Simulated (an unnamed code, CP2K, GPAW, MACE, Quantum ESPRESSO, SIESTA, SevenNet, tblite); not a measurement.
# GPAW on random packing of Li52Si48 (at. %) (94 atoms): settings against a plane-wave reference

How do the settings of GPAW change the result for random packing of Li52Si48 (at. %) (94 atoms)? A plane-wave run serves as the yardstick.

Method: the method is named at each step, in GPAW 26.7.0.

## 1. The structure

The cell holds 94 atoms: 49 Li and 45 Si. Its edges and angles: a = 12.109 Å, b = 12.109 Å, c = 12.109 Å, α = 90.0°, β = 90.0°, γ = 90.0°. 94 atoms (49 Li, 45 Si) packed at random in a cube at 1.5 g/cm³ and pushed apart as soft spheres; a start for melting by ab initio MD, not an equilibrated structure. Then every atom was moved at random, 0.05 Å r.m.s. a Cartesian component.

The yardstick, on the same geometry:

```
method                 : Kohn-Sham DFT, PBE, SSSP efficiency 1.3.0 pseudopotentials, plane waves (Quantum ESPRESSO 7.5); sssp-pbe-1.3.0-efficiency, cutoffs 45/360 Ry, Γ point
r.m.s. force component : 0.979 eV/Å
longest force          : 8.411 eV/Å
pressure               : 2.16 GPa
time                   : 3.1 min on 4 MPI ranks of Arm Neoverse V1, shared host
CPU time               : 12 min
```

## 2. PBE, LCAO dzp, h 0.2 Å

Method: Kohn-Sham DFT, PBE, PAW, atomic orbitals (dzp).

Input file run.py:

```python
import numpy as np
from ase.io import read
from gpaw import GPAW, FermiDirac

atoms = read("structure.xyz")
atoms.calc = GPAW(
    mode="lcao",
    basis="dzp",
    h=0.2,
    xc="PBE",
    kpts={"size": (1, 1, 1), "gamma": True},
    occupations=FermiDirac(0.05),
    maxiter=200,
    symmetry={"point_group": False},
    txt="gpaw.txt",
)
energy = atoms.get_potential_energy(force_consistent=True)
forces = atoms.get_forces()
print(f"energy {energy:.6f} eV")
print("forces (eV/A)")
for i, (a, f) in enumerate(zip(atoms, forces)):
    print(f"{i:4d} {a.symbol:2s} {f[0]:10.5f} {f[1]:10.5f} {f[2]:10.5f}")
print(f"Fermi level {atoms.calc.get_fermi_level():.4f} eV")
for k in range(len(atoms.calc.get_ibz_k_points())):
    for s in range(atoms.calc.get_number_of_spins()):
        e = atoms.calc.get_eigenvalues(kpt=k, spin=s)
        n = np.searchsorted(e, atoms.calc.get_fermi_level())
        print(f"k {k} spin {s} levels about the Fermi level:", np.round(e[max(n - 6, 0):n], 4).tolist(), "|", np.round(e[n:n + 6], 4).tolist())
```

Input file structure.xyz:

```xyz
94
Lattice="12.10910 0.00000 0.00000 0.00000 12.10910 0.00000 0.00000 0.00000 12.10910" Properties=species:S:1:pos:R:3 pbc="T T T"
Li 6.12745 10.18509 11.85021
Li 9.82593 7.05125 4.50810
Li 6.56640 3.48899 11.40580
Li 0.85660 8.83189 0.45143
Li 5.19190 2.63603 3.29779
Li 6.79308 4.92695 7.94078
Li 5.62262 11.64072 7.94006
Li 12.05752 2.80168 0.24230
Li 3.28459 2.38695 8.05776
Li 0.51016 6.80362 2.15578
Li 0.55193 0.01017 5.04768
Li 9.53119 2.48249 0.63113
Li 8.16359 10.76136 1.42052
Li 11.55438 2.99591 2.61641
Li 6.93440 1.16514 0.29813
Li 1.47101 1.53422 2.96903
Li 5.23985 9.71513 5.28768
Li 4.05703 3.35822 11.91257
Li 10.56507 5.96761 10.27954
Li 9.24639 3.70490 3.18905
Li 10.19162 0.94996 3.51297
Li 8.37683 8.52129 5.90948
Li 4.18866 1.16756 5.03412
Li 5.49075 6.87470 7.13759
Li 3.29210 10.52596 0.54394
Li 4.02955 7.14195 5.19819
Li 10.42230 6.50791 7.84040
Li 9.49971 4.91206 0.15403
Li 2.99107 8.70547 2.27215
Li 3.62655 0.81555 2.59450
Li 0.79387 11.31099 11.36439
Li 0.26967 12.02494 8.96073
Li 11.07050 9.15593 4.13828
Li 4.85078 5.04453 4.03584
Li 0.74423 5.05167 11.83471
Li 10.73520 3.53622 10.11170
Li 10.66896 0.58838 6.52777
Li 2.83074 9.17167 5.75315
Li 7.48137 2.22529 4.38810
Li 7.86365 6.46444 11.47131
Li 8.43956 11.87648 5.47283
Li 9.16150 0.79072 10.29637
Li 5.22592 6.31223 1.72022
Li 3.98450 4.70390 8.52069
Li 8.20670 2.86865 8.06175
Li 10.91853 3.59543 5.26927
Li 8.02288 7.78530 2.91079
Li 1.87631 9.67723 8.97478
Li 8.96570 4.83759 6.23134
Si 1.87534 3.74171 1.71489
Si 5.25656 6.52305 9.45575
Si 7.09993 8.38664 10.28268
Si 0.97914 2.70820 5.00711
Si 11.60197 5.56667 4.50071
Si 7.04289 10.34795 6.51675
Si 5.68801 3.44734 6.48261
[... 34 atom lines left out ...]
Si 0.12908 11.75455 1.50855
Si 1.62722 1.41095 10.66836
Si 1.73087 3.93267 9.49935
Si 3.41501 5.46411 0.45227
```

Started as:

```console
> OMP_NUM_THREADS=1 python run.py > output.txt
```

The program printed:

```text
energy -290.870713 eV
forces (eV/A)
   0 Li   -0.66014    0.25593   -0.65402
   1 Li   -0.06802    0.23151    0.54505
   2 Li    0.05998    0.30999   -0.70032
   3 Li   -0.58135    0.08119   -0.58240
   4 Li    0.01187    0.04387   -0.29583
   5 Li   -0.12579    0.48956    0.61564
   6 Li    0.10013   -0.28691    0.15850
   7 Li    0.25887   -0.76317   -0.32182
   8 Li    0.09824   -0.37023   -1.04078
   9 Li   -0.63786   -0.22505   -0.33740
  10 Li   -1.37210   -0.50414   -0.95286
  11 Li   -0.78549    0.13384    0.37048
  12 Li    0.00837    0.30152   -0.06655
  13 Li    0.33941    0.71117    0.41570
  14 Li   -0.26525   -0.29485    0.10998
  15 Li   -0.16002   -0.32981    0.45824
  16 Li   -1.11292   -0.16335    0.84839
  17 Li   -0.44177   -0.56356    0.83651
  18 Li   -0.01663   -0.15249    0.13286
  19 Li   -0.73381   -0.63560    0.09918
  20 Li    0.31802   -0.34785   -0.49518
  21 Li   -0.04048    0.34294   -0.12197
  22 Li   -0.53050    0.24634    0.99579
  23 Li    0.64009    0.56116   -0.34085
[...]
86 Si   -0.31586   -0.45366   -2.91897
  87 Si   -0.72186    0.17367   -0.28696
  88 Si   -1.92017   -0.11836   -0.09637
  89 Si    5.46811   -2.01281   -4.05277
  90 Si   -0.17500   -0.21060    1.65340
  91 Si    1.36310    0.65582   -0.77141
  92 Si   -0.80338   -0.99223    2.80669
  93 Si   -1.85700    0.25377    0.23907
Fermi level 3.1124 eV
k 0 spin 0 levels about the Fermi level: [2.7997, 2.8476, 2.9008, 2.9941, 3.0157, 3.0322] | [3.1229, 3.1626, 3.224, 3.2406, 3.3558, 3.3717]
```

gpaw.txt:

```text
Input parameters:
  mode=LCAO(),
  basis={'default': 'dzp'},
  h=0.2,
  kpts=MonkhorstPack(size=(1, 1, 1), gamma=True),
  maxiter=200,
  occupations=Occupations(name='fermi-dirac', width=0.05, fixmagmom=False),
  symmetry=Symmetry(point_group=False),
  xc=XC(name='PBE')
Unit cell  # Å
| periodic |         x |         y |         z |   lengths |    angles |
|----------|-----------|-----------|-----------|-----------|-----------|
|      yes | 12.109100 |  0.000000 |  0.000000 | 12.109100 | 90.000000 |
|      yes |  0.000000 | 12.109100 |  0.000000 | 12.109100 | 90.000000 |
|      yes |  0.000000 |  0.000000 | 12.109100 | 12.109100 | 90.000000 |
Number of symmetries: 1
Symmetry operations  # r_c * U_cc + t_c -> r_c
|   | kind |            matrix            |
|---|------|------------------------------|
| 0 |  E   |  1, 0, 0,  0, 1, 0,  0, 0, 1 |
BZ-sampling:
  Number of BZ points: 1
  Number of IBZ points: 1
  Monkhorst-Pack size: [1, 1, 1]
  Monkhorst-Pack shift: [0, 0, 0]
[... lines left out ...]
  Fermi-Dirac:
[... lines left out ...]
    Stencil: 6*3+1=19 point O(h^6) finite-difference Laplacian
xc functional:
  name: PBE with 2 nearest neighbor stencil
interpolation: tri-quintic # 5. degree polynomial
convergence criteria:
- Maximum [total energy] change in last 3 cyles: 0.0005 eV / valence electron
- Maximum integral of absolute [dens]ity change: 0.0001 electrons / valence electron
- Maximum integral of absolute [eigenst]ate change: 4e-08 eV^2 / valence electron
maximum number of iterations: 200
SCF iterations
|iter     |      energy | eigst |  dens |
|---------|-------------|-------|-------|
|iter:   1| -298.749755 |      c|       |
|iter:   2| -296.104057 |      c| -0.88 |
|iter:   3| -300.572216 |      c| -0.93 |
|iter:   4| -294.085300 |      c| -0.95 |
[...]
|iter:   8| -290.836188 |      c| -1.68 |
|iter:   9| -290.732049 |      c| -1.87 |
|iter:  10| -290.755137c|      c| -2.22 |
|iter:  11| -290.713600c|      c| -2.14 |
|iter:  12| -290.711465c|      c| -2.64 |
[...]
|iter:  19| -290.710615c|      c| -3.91 |
|iter:  20| -290.710549c|      c| -3.91 |
|iter:  21| -290.710572c|      c| -4.30c|
Converged in 21 steps
Energy contributions relative to reference atoms: (reference = -364822.094452)
Energy contributions:
  Kinetic:         456.200879
  Coulomb:        -369.883977
  Zero:             -1.539088
  External:          0.000000
  Xc:             -375.328246
  Entropy:          -0.320281
  Spinorbit:         0.000000
  ----------------------------
  Free energy:    -290.870713
  Extrapolated:   -290.710572
dipole moment: (10.104472, 34.761506, -31.949478)  # |e|*Ang
Fermi level: 3.112
Eigenvalues  # (at kpt = [0.000, 0.000, 0.000])
| band index |      eig [eV] | occ [0-2] |
|------------|---------------|-----------|
|          0 |        -9.776 |     2.000 |
|        ... |               |           |
|        106 |         2.701 |     1.999 |
|        107 |         2.725 |     1.999 |
[...]
|        121 |         3.467 |     0.002 |
|        ... |               |           |
|        141 |         4.498 |     0.000 |
Gap: 0.091 eV
Transition (v -> c):
  (s=0, k=0, n=113, [0.00, 0.00, 0.00]) -> (s=0, k=0, n=114, [0.00, 0.00, 0.00])
No difference between direct/indirect transitions
```

Banners, paths, timers and routine set-up lines are dropped from the logs unmarked, and long logs keep their key lines alone; longer cuts are marked.

Numbers from this run, and their distance from the reference:

```yaml
r_m_s_force_component: 1.047 eV/Å
r_m_s_difference_of_force_components: 87.47 meV/Å
longest_difference_of_force_vectors: 417.1 meV/Å
force_difference_over_r_m_s_force: 8.934 %
slope_of_forces_against_the_reference_s: 1.067
correlation_of_force_components: 0.9985
```

Length of the force difference by element (eV/Å):

| element | atoms | mean | most |
| --- | --- | --- | --- |
| Li | 49 | 0.073 | 0.18 |
| Si | 45 | 0.18 | 0.42 |

The surroundings of Si60, which bears the longest force, nearest first, numbered as they follow in the input and with coordinates relative to it.

| atom | x | y | z | distance (Å) | Fx | Fy | Fz (eV/Å) |
| --- | --- | --- | --- | --- | --- | --- | --- |
| Si60 | 0.00 | 0.00 | 0.00 | 0.00 | -7.42 | 0.28 | 4.74 |
| Si90 | 1.27 | -0.79 | -1.28 | 1.97 | 5.47 | -2.01 | -4.05 |
| Si75 | 1.13 | 1.63 | -0.53 | 2.06 | 2.28 | 3.74 | -1.69 |
| Si52 | -1.52 | -1.16 | 1.28 | 2.31 | 0.22 | -0.37 | -0.04 |
| Si89 | 1.00 | -1.24 | 2.16 | 2.68 | -1.92 | -0.12 | -0.10 |
| Si77 | 2.22 | 0.68 | 1.43 | 2.72 | 0.14 | 2.05 | 0.57 |
| Si71 | -1.49 | 1.95 | 1.20 | 2.73 | -0.17 | -0.09 | -0.75 |
| Si63 | -0.16 | -3.03 | -0.08 | 3.03 | -1.59 | -0.31 | 0.65 |
| Si55 | -1.58 | 0.80 | -2.48 | 3.05 | 0.30 | 0.03 | 1.25 |

Atoms are counted from 1 here, from 0 in the log.

Forces lie 8.9 % from the reference's.

## 3. LDA, LCAO dzp, h 0.2 Å

Method: Kohn-Sham DFT, LDA, PAW, atomic orbitals (dzp).

Changes to run.py since step 2:

```diff
@@ -9,3 +9,3 @@
     h=0.2,
-    xc="PBE",
+    xc="LDA",
     kpts={"size": (1, 1, 1), "gamma": True},
```

structure.xyz is that of step 2.

The program printed:

```text
energy -322.876850 eV
forces (eV/A)
   0 Li   -0.62713    0.23102   -0.64085
   1 Li   -0.07493    0.15123    0.50953
   2 Li    0.04511    0.30149   -0.66328
   3 Li   -0.59204    0.09251   -0.59225
   4 Li    0.05027    0.04689   -0.31098
   5 Li   -0.15466    0.49337    0.59130
   6 Li    0.09270   -0.26668    0.15831
   7 Li    0.28709   -0.77952   -0.29816
   8 Li    0.07338   -0.36595   -0.98619
   9 Li   -0.62874   -0.26164   -0.24672
  10 Li   -1.26259   -0.47631   -0.87827
  11 Li   -0.73998    0.07700    0.35820
[...]
89 Si    5.22922   -1.89511   -3.81180
  90 Si   -0.15584   -0.08193    1.43432
  91 Si    1.38472    0.61785   -0.66324
  92 Si   -0.72529   -0.95652    2.59402
  93 Si   -1.76832    0.22978    0.22538
Fermi level 2.9399 eV
k 0 spin 0 levels about the Fermi level: [2.6357, 2.679, 2.7331, 2.8227, 2.8444, 2.8578] | [2.9518, 2.9889, 3.0508, 3.0667, 3.1815, 3.1973]
```

gpaw.txt:

```text
Input parameters:
  mode=LCAO(),
  basis={'default': 'dzp'},
  h=0.2,
  kpts=MonkhorstPack(size=(1, 1, 1), gamma=True),
  maxiter=200,
  occupations=Occupations(name='fermi-dirac', width=0.05, fixmagmom=False),
  symmetry=Symmetry(point_group=False),
  xc=XC(name='LDA')
Unit cell  # Å
[... lines left out ...]
  Fermi-Dirac:
[... lines left out ...]
convergence criteria:
- Maximum [total energy] change in last 3 cyles: 0.0005 eV / valence electron
[... lines left out ...]
Converged in 21 steps
[... lines left out ...]
  Free energy:    -322.876850
[... lines left out ...]
Fermi level: 2.940
[... lines left out ...]
|          0 |        -9.910 |     2.000 |
|        ... |               |           |
|        106 |         2.535 |     1.999 |
|        107 |         2.558 |     1.999 |
[...]
|        121 |         3.290 |     0.002 |
|        ... |               |           |
|        141 |         4.307 |     0.000 |
Gap: 0.094 eV
Transition (v -> c):
  (s=0, k=0, n=113, [0.00, 0.00, 0.00]) -> (s=0, k=0, n=114, [0.00, 0.00, 0.00])
No difference between direct/indirect transitions
```

Numbers from this run, and their distance from the reference:

* r.m.s. force component: 0.9877 eV/Å
* r.m.s. difference of force components: 23.87 meV/Å
* longest difference of force vectors: 127.3 meV/Å
* force difference over r.m.s. force: 2.438 %
* slope of forces against the reference's: 1.008
* correlation of force components: 0.9997

Against the first run (8.9 %), the force difference from the reference is 2.4 %; another functional landing nearer a PBE reference means that errors partly cancel.

## 4. All runs compared

Differences are against the plane-wave reference, forces as r.m.s. over components; share is that over the reference's r.m.s. force, slope the least-squares factor from reference forces to these. Total energies of different programs have different zeros and aren't compared.

| run | Δ force, r.m.s. (meV/Å) | share (%) | slope | cores | CPU time | memory (GiB) |
| --- | --- | --- | --- | --- | --- | --- |
| reference | - | - | - | 4 | 12 min | 4.5 |
| GPAW PBE, LCAO dzp, h 0.2 Å | 87.5 | 8.93 | 1.067 | 1 | - | - |
| GPAW LDA, LCAO dzp, h 0.2 Å | 23.9 | 2.44 | 1.008 | 1 | - | - |

CPU time is summed over cores on a shared host, where runs went side by side, so it is rough. Memory under MPI is the largest rank's times the ranks.

## 5. Results

```json
{
 "nearest in forces": "GPAW LDA, LCAO dzp, h 0.2 Å, 2.4 %"
}
```

**Reading.** The PBE run in local orbitals differs by 8.9 % (GPAW PBE, LCAO dzp, h 0.2 Å); basis, grid and potentials can all enter. Rows with another functional or a dispersion term differ by 2.4 % (GPAW LDA, LCAO dzp, h 0.2 Å), which mixes the change of model with differences of basis and potentials. The potentials hold different valence shells: 327 electrons in the reference, 229 in GPAW; this bears on differences. The electron count is odd in these runs, and they have no spin polarisation, so the unpaired electron is spread evenly over both spins. The reference's pressure of 2.2 GPa belongs to a cell and atoms that aren't relaxed at this level. The electronic-structure runs sample only Γ, in a cell whose shortest periodic width is 12 Å, which is coarse for a cell with partly filled levels.

[Also dropped from logs without a mark: logging warnings of Python, and SIESTA's first energy breakdown and zero terms.]

[Logs are printed without paths, hosts, clocks, repeated set-up lines and the standing remarks that a program may print on its own settings, such as how far it seeks lower states.]

[Hosts, paths, dates, database ids (printed as entryN), source tags and the programs' standing remarks are cut or masked in the printed files.]
